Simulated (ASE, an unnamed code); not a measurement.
# Structural relaxation of Na2S(331) slab (63 atoms)

How does Na2S(331) slab (63 atoms) relax, and what do bonds, charges and levels look like afterwards?

Program: the unnamed code. Level of theory: Kohn-Sham DFT, PBE, PAW (set soft_2), plane waves. Results are calculated unless marked as measured.

This is a report of a sequence of runs, with most program output left out.

## Step 1: Starting point

The cell holds 63 atoms: 21 S and 42 Na. Its edges and angles: a = 13.873 Å, b = 10.341 Å, c = 23.752 Å, α = 90.0°, β = 90.0°, γ = 77.1°. It derives from Na2S (fluorite-type). Antifluorite-type Na2S (a = 6.54 Å), (331) slab of 7 repeat layers, 3 x 1 surface cells, 14 Å of vacuum; atoms within 3.15 Å of the bottom held; not relaxed, displaced by a Gaussian of 0.02 Å. Vacuum lies along c.

Before any run, some limits are plain. The Brillouin zone is sampled at Γ only, in a cell whose shortest periodic width is 10 Å.

## Step 2: Single point at the start

The forces at the start show how far the geometry lies from a minimum of this functional.

Contents of input.yaml:

```yaml
crystal:
  lattice:
    - [13.87344, 0.0, 0.0]
    - [2.31224, 10.07882, 0.0]
    - [0.0, 0.0, 23.75246]
  atoms:
    - { symbol: S, position: [0.33636, 0.98552, 0.31084] }
    - { symbol: Na, position: [0.14131, 0.14938, 0.29425] }
    - { symbol: Na, position: [0.1951, 0.83033, 0.32669] }
    - { symbol: S, position: [0.43768, 0.35989, 0.37518] }
    - { symbol: Na, position: [0.9144, 0.51531, 0.35763] }
    - { symbol: Na, position: [0.96498, 0.20174, 0.38864] }
    - { symbol: S, position: [0.21265, 0.72254, 0.43679] }
    - { symbol: Na, position: [0.35166, 0.8838, 0.42104] }
[... 51 atom lines left out ...]
    - { symbol: Na, position: [0.72195, 0.6721, 0.64138] }
    - { symbol: S, position: [0.3005, 0.19962, 0.68904] }
    - { symbol: Na, position: [0.77574, 0.35626, 0.67371] }
    - { symbol: Na, position: [0.495, 0.04089, 0.7049] }
kpoints:
  mp_grid: { grid: [1, 1, 1] }
hamiltonian:
  xc: pbe
scf:
  occupations: { method: fermi_dirac, width: 0.05 }
output:
  forces: true
  populations: true
  dos:
    method: { smearing: { sigma: 0.1 } }
    de: 0.1
    projected: { site_lists: { Na: [Na], S: [S] } }
  eigenvalues: true
```

On the command line:

```
$ dft run input.yaml --threads 4 --pin off --max-ram 8192MiB --backend cpu --events-out ev --progress --plain --runs-dir out
```

It took 27 s on 4 threads of Arm Neoverse V2, shared host; peak memory 3.1 GiB.

Read from the output:

```yaml
free_energy: -81433.8817 eV
free_energy_per_atom: -1292.6013 eV/atom
scf_cycles: 7
r_m_s_force_component: 0.1762 eV/Å
longest_force: 0.6512 eV/Å
fermi_energy: -0.2296 eV
spacing_of_highest_filled_and_lowest_empty_level: 1.817 eV
spilling_of_the_projection: 0.003989
```

The r.m.s. force component of 0.18 eV/Å sets the starting point.

Neighbours are counted within 3.27 Å (Na-S).

Length of the force by element and coordination:

```tsv
element	coordination	atoms	mean length of the force (eV/Å)	spread	least	most
Na	all	42	0.258	0.178	0.0398	0.651
Na	3	18	0.413	0.164	0.137	0.651
Na	4	24	0.142	0.0612	0.0398	0.260
S	all	21	0.270	0.0999	0.0851	0.474
S	6	6	0.179	0.0446	0.0851	0.214
S	7	6	0.323	0.0482	0.262	0.381
S	8	9	0.294	0.112	0.103	0.474
```

## Step 3: Relaxation

The atoms are relaxed in the fixed cell, aiming at the force tolerance of the input.

input.yaml, the sections that differ from step 2:

```yaml
output:
  forces: true
relax:
  f_tol: 0.03
  max_steps: 198
  constraints:
    - { sites: [0, 1, 2, 3, 4, 5, 7, 21, 22, 23, 24, 25, 26, 28, 42, 43, 44, 45, 46, 47, 49], fix: xyz }
# crystal, kpoints, hamiltonian, scf: as in step 2
```

The job ended after 53 s (4 threads; peak memory 3.1 GiB; 3.4 min of CPU time).

Relaxation path:

```tsv
step	energy less that of the first step (eV)	largest force component, free atoms (eV/Å)
1	0.0000	0.6403
2	-0.4662	0.1157
3	-0.5161	0.0387
4	-0.5221	0.0095
```

The atoms that moved most (Å):

```tsv
atom	dx	dy	dz	length
Na41	-0.048	-0.314	0.037	0.320
Na20	-0.043	-0.308	0.028	0.312
Na62	-0.031	-0.286	0.031	0.289
Na39	-0.014	0.149	-0.093	0.176
Na18	-0.046	0.119	-0.085	0.153
Na60	-0.017	0.127	-0.074	0.148
S61	-0.014	-0.142	-0.005	0.143
S19	-0.010	-0.134	-0.001	0.135
```

The relaxation changed the energy by -8.29 meV/atom, and atoms moved by 0.098 Å r.m.s., 0.32 Å at most.

## Step 4: Structure statistics after relaxation

Bonds before and after, by the cutoffs listed below:

```tsv
pair	bonds before	bonds after	mean before (Å)	mean after (Å)	spread before (Å)	spread after (Å)
Na-S	150	150	2.832	2.826	0.029	0.043
```

Normalised to the volume that the atoms fill. g(r), total and by pair (bins of 0.2 Å):

```tsv
r (Å)	total	Na-Na	Na-S	S-S
2.70	1.35	0.00	3.04	0.00
2.90	4.84	0.00	10.91	0.00
3.10	0.30	0.68	0.00	0.00
3.30	2.86	6.44	0.00	0.00
3.50	0.00	0.00	0.00	0.00
3.70	0.07	0.16	0.00	0.00
3.90	0.00	0.00	0.00	0.00
4.10	0.00	0.00	0.00	0.00
4.30	0.00	0.00	0.00	0.00
4.50	1.12	1.70	0.00	3.27
4.70	3.46	5.19	0.00	10.41
4.90	0.00	0.00	0.00	0.00
5.10	0.07	0.00	0.17	0.00
5.30	1.11	0.00	2.50	0.00
5.50	3.01	0.50	6.29	0.00
5.70	1.14	2.28	0.28	0.00
5.90	0.06	0.13	0.00	0.00
6.10	0.00	0.00	0.00	0.00
6.30	0.02	0.06	0.00	0.00
6.50	0.82	1.25	0.00	2.35
6.70	0.10	0.10	0.00	0.54
6.90	0.18	0.14	0.28	0.00
7.10	2.05	0.19	4.41	0.00
7.30	1.89	3.93	0.31	0.00
7.50	0.12	0.28	0.00	0.00
7.70	0.02	0.04	0.00	0.00
7.90	0.99	1.55	0.00	2.71
```

Bonds by pair of elements; cutoffs follow the first minimum of g(r), held within bounds set by covalent radii, and pairs that aren't listed don't count as bonded:

```tsv
pair A-B	cutoff (Å)	bonds	mean length (Å)	spread (Å)	shortest (Å)	B about A	A about B
Na-S	3.27	150	2.83	0.043	2.73	3.57	7.14
```

How many atoms have how many bonded neighbours:

```tsv
element	mean	3	4	6	7	8
Na	3.57	18	24	0	0	0
S	7.14	0	0	6	6	9
```

Bond angles (no mean is given where the spread exceeds 20°):

```tsv
angle	count	mean (°)	spread (°)
Na-S-Na	468	-	-
S-Na-S	198	110	1.4
```

Bond length by coordination (bonds to H left out):

```tsv
element	coordination	atoms	mean bond length (Å)
Na	3	18	2.80
Na	4	24	2.84
S	6	6	2.81
S	7	6	2.81
S	8	9	2.84
```

For some of the pairs, g(r) has its first main peak near 3.26 Å (Na-Na), 2.82 Å (Na-S) and 4.63 Å (S-S). Counting bonds as in the table, 57 % of Na atoms have 4 and 43 % of S atoms have 8 bonded neighbours. Bonds at Na atoms with 3 neighbours average 2.80 Å, against 2.84 Å at those with 4.

## Step 5: Single point at the relaxed geometry

The electronic structure is read at the final geometry, in a run of its own.

Contents of input.yaml:

```yaml
crystal:
  lattice:
    - [13.87344, 0.0, 0.0]
    - [2.31224, 10.07882, 0.0]
    - [0.0, 0.0, 23.75246]
  atoms:
    - { symbol: S, position: [0.33636, 0.98552, 0.31084] }
    - { symbol: Na, position: [0.14131, 0.14938, 0.29425] }
    - { symbol: Na, position: [0.1951, 0.83033, 0.32669] }
    - { symbol: S, position: [0.43768, 0.35989, 0.37518] }
    [... 53 atom lines left out ...]
    - { symbol: S, position: [0.52816, 0.82634, 0.62514] }
    - { symbol: Na, position: [0.66785, 0.98843, 0.60922] }
    - { symbol: Na, position: [0.71863, 0.68468, 0.63825] }
    - { symbol: S, position: [0.30187, 0.18549, 0.68885] }
    - { symbol: Na, position: [0.77825, 0.32792, 0.67502] }
    - { symbol: Na, position: [0.49424, 0.03117, 0.70442] }
kpoints:
  mp_grid: { grid: [1, 1, 1] }
hamiltonian:
  xc: pbe
scf:
  occupations: { method: fermi_dirac, width: 0.05 }
output:
  forces: true
  populations: intrinsic
  dos:
    method: { smearing: { sigma: 0.1 } }
    de: 0.1
    projected: { site_lists: { Na: [Na], S: [S] } }
  eigenvalues: true
  write_density: true
  write_potential: true
  volumetric_format: npy
```

It took 26 s on 4 threads; peak memory 3.1 GiB.

The program notes that the exchange-correlation potential is rough where the density is thin.

The run gave:

- free energy: -81434.4038 eV
- free energy per atom: -1292.6096 eV/atom
- SCF cycles: 7
- r.m.s. force component: 0.1058 eV/Å
- longest force: 0.583 eV/Å
- Fermi energy: -0.2022 eV
- gap (highest filled to lowest empty level): 1.933 eV
- potential in mid-vacuum, over the Fermi level: 3.167 eV
- potential 4.5 Å over the upper face: 3.16 eV
- potential 4.5 Å under the lower face: 3.175 eV

Neighbours are counted within 3.27 Å (Na-S), the cutoffs taken from the relaxation.

Length of the force by element and coordination:

```tsv
element	coordination	atoms	mean length of the force (eV/Å)	spread	least	most
Na	all	42	0.112	0.176	4.0e-4	0.583
Na	3	18	0.206	0.223	0.001	0.583
Na	4	24	0.042	0.072	4.0e-4	0.203
S	all	21	0.063	0.099	5.0e-4	0.294
S	6	6	0.0894	0.0907	0.0047	0.210
S	7	6	0.127	0.126	0.0033	0.294
S	8	9	0.0027	0.0012	5.0e-4	0.0046
```

Intrinsic-atomic-orbital charges by element and coordination:

```tsv
element	coordination	atoms	mean charge (e)	spread	least	most
Na	all	42	0.638	0.0269	0.608	0.685
Na	3	18	0.668	0.0118	0.655	0.685
Na	4	24	0.616	0.006	0.608	0.624
S	all	21	-1.28	0.0171	-1.31	-1.26
S	6	6	-1.30	0.0065	-1.31	-1.29
S	7	6	-1.28	0.003	-1.28	-1.27
S	8	9	-1.26	0.0019	-1.26	-1.26
```

Density of states as counts of states in windows of 1 eV (from the Fermi level), total and the larger projections:

```tsv
from (eV)	to (eV)	total	S p	Na s	S s
-18	-12	0.0	0.0	0.0	0.0
-12	-11	30.1	0.0	3.2	26.7
-11	-10	11.9	0.0	1.0	10.9
-10	-4	0.0	0.0	0.0	0.0
-4	-3	0.3	0.2	0.1	0.0
-3	-2	50.1	40.4	8.6	0.5
-2	-1	73.2	69.4	2.1	0.1
-1	0	2.4	2.4	0.0	0.0
0	1	1.7	0.0	1.3	0.3
1	2	3.4	0.4	2.3	0.3
2	3	20.3	2.3	11.0	1.0
3	4	35.5	2.1	13.1	1.0
```

Between -26 and -18 eV lie 252 more states.

The stored curve holds about 420 of the 504 electrons; the rest, give or take the few that broadening carries across the Fermi level, lie in deeper levels below its range.

The levels nearest the highest filled one (over half full), pooled over k-points and spins:

```tsv
level less the highest filled one (eV)	occupation
-0.213	2
-0.211	2
-0.138	2
-0.0187	2
-0.0107	2
0	2
1.93	0
2.45	0
3.04	0
3.06	0
3.29	0
3.29	0
```

Planar average of the electrostatic potential energy along the normal, with the Fermi level as zero, after a running mean with a triangular window 4 Å wide at its base:

```tsv
height (Å)	potential energy (eV)
0.0	3.17
0.7	3.17
1.3	3.17
2.1	3.17
2.7	3.18
3.4	3.17
4.0	3.16
4.8	3.05
5.3	2.65
6.1	1.62
6.7	0.48
7.4	-0.81
8.2	-1.46
8.8	-1.64
9.5	-1.62
10.1	-1.65
10.8	-1.66
11.4	-1.65
12.2	-1.64
12.8	-1.64
13.5	-1.74
14.1	-1.75
14.8	-1.74
15.4	-1.53
16.2	-0.93
16.9	0.24
17.5	1.38
18.3	2.49
18.9	2.97
19.6	3.13
20.2	3.15
20.9	3.16
21.5	3.16
22.3	3.16
22.9	3.17
23.6	3.17
```

Electrostatic potential energy in the ca plane at fractional y = 0.185, with atoms of Na and S within 0.2 Å of it. With pseudopotentials it is smooth inside the atoms' cores, unlike the true potential.

Ten even steps from '0' (-32 eV) to '9' (4 eV), each cell a mean:
```
99999999999987100489987789988899820103899999
99999999999998523689998899998999951126999999
99999999888999888899999999999999998889999999
99999988645789999998877889999999999999999999
99999987200689999998744689999999999999999999
99999988645789999998876789999999999999999999
99999999888999988999999999999999999899999999
99999999999998644789998899999999962137999999
99999999999997200279987789988899820103899999
99999999999998522689998899998999951026999999
99999999888999888899999999999999998889999999
99999987645889999999877889999999999999999999
99999886100689999998754689999999999999999999
99999987545789999998876889999999999999999999
99999998888999988999999999999999999899999999
99999999999998644789998899999999962137999999
99999999999986100489987789988899820103899999
99999999999997423689998899998999951126999999
99999999888999888899999999999999998889999999
99999987645889999998877889999999999999999999
99999886100689999998744789999999999999999999
99999987534789999998877889999999999999999999
99999998888999988999999999999999999899999999
99999999999998644789998899999999962137999999
```
Columns run along c (16.0 Å, from fractional 0.16 to 0.83 of the cell; values clipped at the 3rd and 97th percentile), rows up along a (13.9 Å). Atoms in or near the plane, at fractional coordinates: Na at (0.39, 0.96), S at (0.69, 0.97), Na at (0.39, 0.63), S at (0.69, 0.64), Na at (0.39, 0.30), S at (0.69, 0.30).

Valence density in the ca plane at fractional y = 0.185, with atoms of Na and S within 0.2 Å of it. It is the smooth field of the valence electrons, not physical close to the nuclei.

Ten steps, logarithmic in the rise over the least value, from '0' (0 e/Å³) to '9' (14 e/Å³), each cell a mean:
```
00000000000000000000000279941123332210000134
00000000000000000000000157620112222110000123
00000000000000000000000001000001111000000012
00000000000000000135410000000012210000000000
00000000000000000268730000000024420000000000
00000000000000000135410000000012210000000000
00000000000000000000000000000001111000000011
00000000000000000000000136520012222100000123
00000000000000000000000279951122332210000134
00000000000000000000000147631112222110000123
00000000000000000000000000000001111000000012
00000000000000000135310000000011110000000000
00000000000000000278720000000024420000000000
00000000000000000145410000000012210000000000
00000000000000000000000000000001111000000011
00000000000000000000000146510012222100000123
00000000000000000000000389941122332210000134
00000000000000000000000157620112222110000123
00000000000000000000000001000001111000000012
00000000000000000135410000000012210000000000
00000000000000000278730000000024420000000000
00000000000000000146410000000012210000000000
00000000000000000000000000000001111000000011
00000000000000000000000135510112222100000123
```
Columns run along c (16.0 Å, from fractional 0.00 to 0.67 of the cell), rows up along a (13.9 Å). Atoms in or near the plane, at fractional coordinates: Na at (0.39, 0.96), Na at (0.39, 0.63), Na at (0.39, 0.30).

Mean intrinsic-atomic-orbital charges: Na +0.64, S -1.28 e. The largest share in the top eV of filled states is S p (97 % of the projected weight), and in the lowest eV of empty states Na s (76 % of the projected weight). The potential stands 4.15 eV above the highest filled level over the upper face and 4.17 eV under the lower one, a reading of the ionisation potential at this level on the run's k-points.

The surroundings of Na42, whose charge lies farthest from its element's mean, nearest first, numbered as they follow in the input and with coordinates relative to it.

```tsv
atom	x	y	z	distance (Å)	bonds	intrinsic-atomic-orbital charge (e)	Fx	Fy	Fz (eV/Å)
Na42	0.00	0.00	0.00	0.00	3	0.69	-0.001	-0.002	-0.001
S37	0.00	-2.06	-1.89	2.80	7	-1.28	-0.002	-0.002	0.003
S40	-2.31	1.56	-0.37	2.81	6	-1.31	0.002	0.000	0.004
S19	2.31	1.56	-0.37	2.81	6	-1.31	0.000	0.001	0.006
Na62	0.00	2.99	-0.70	3.07	3	0.67	-0.002	-0.009	0.000
Na38	2.31	-0.43	-2.27	3.26	4	0.61	0.001	0.000	-0.001
Na59	-2.32	-0.43	-2.26	3.26	4	0.61	-0.001	0.000	-0.001
Na39	2.31	-3.49	-1.57	4.47	3	0.66	0.001	-0.005	-0.004
Na60	-2.31	-3.49	-1.57	4.47	3	0.66	-0.001	-0.005	-0.004
Na36	-2.32	2.70	-2.92	4.60	4	0.61	0.000	0.002	0.000
Na33	-0.01	-0.98	-4.50	4.60	4	0.62	0.000	0.000	0.000
Na15	2.31	2.70	-2.93	4.61	4	0.61	0.000	0.003	0.000
Na21	4.62	0.00	0.00	4.62	3	0.68	0.000	-0.001	0.000
Na63	-4.63	0.00	0.00	4.63	3	0.69	-0.001	-0.001	-0.001
```

The column of bonds counts only the pairs Na-S within 3.27 Å; other neighbours, such as metal atoms beside each other in a compound, aren't counted, and periodic images can show an atom twice.

## Step 6: A changed input

The input is spoilt on purpose; the run shows how that looks.

Contents of input.yaml:

```yaml
crystal:
  lattice:
    - [13.87344, 0.0, 0.0]
    - [2.31224, 10.07882, 0.0]
    - [0.0, 0.0, 23.75246]
  atoms:
    [... the 63 atom lines of step 2 ...]
kpoints:
  mp_grid: { grid: [0, 1, 1] }
hamiltonian:
  xc: pbe
scf:
  occupations: { method: fermi_dirac, width: 0.05 }
  max_iter: 75
output:
  forces: true
```

Wall time 0.04 s (4 threads); peak memory 0.095 GiB.

The input was rejected at the start.

The program's message: “Error: invalid value for `kpoints.mp_grid.grid`: each dimension must be in 1..=255”

The fault in the input: a zero in the k-mesh (kpoints.mp_grid.grid = [0, 1, 1]). The fix is to set kpoints.mp_grid.grid back to [1, 1, 1].

## Step 7: Outcome

```yaml
energy_change_in_the_relaxation: -8.287 meV/atom
r_m_s_displacement: 0.098 Å
largest_displacement: 0.32 Å
free_energy_per_atom: -1292.6096 eV/atom
r_m_s_force_component: 0.1058 eV/Å
spacing_of_highest_filled_and_lowest_empty_level: 1.933 eV
potential_in_mid_vacuum_over_the_fermi_level: 3.167 eV
wall_time_of_the_3_dft_runs: 1.8 min
```

**Reading.** Relaxation lowers the energy by 8.29 meV/atom and moves atoms by 0.098 Å r.m.s.; the r.m.s. force component goes from 0.18 to 0.11 eV/Å, held atoms included, and the gap from 1.82 to 1.93 eV. By the final cutoffs no bond was broken or made. From the first step to the last the energy fell by 0.522 eV, and the largest move was 0.32 Å (Na41). The Na-S bonds go from 2.832 Å (spread 0.029) to 2.826 Å (spread 0.043). Counting bonds as in the table, 57 % of Na atoms have 4 and 43 % of S atoms have 8 bonded neighbours. Between filled and empty levels lie 1.93 eV at Γ alone; the mesh holds the band edges only if they fold onto it, so the gap at this level can be narrower or closed, and states at the surface or the caps may set it. The potential stands 4.15 eV above the highest filled level over the upper face and 4.17 eV under the lower one, a reading of the ionisation potential at this level on the run's k-points.

**Limits.** 21 atoms were held in place, and force statistics include the forces on them.

[Logs are printed without paths, hosts, clocks, repeated set-up lines and the standing remarks that a program may print on its own settings, such as how far it seeks lower states.]

[Hosts, paths, dates, database ids (printed as entryN), source tags and the programs' standing remarks are cut or masked in the printed files.]
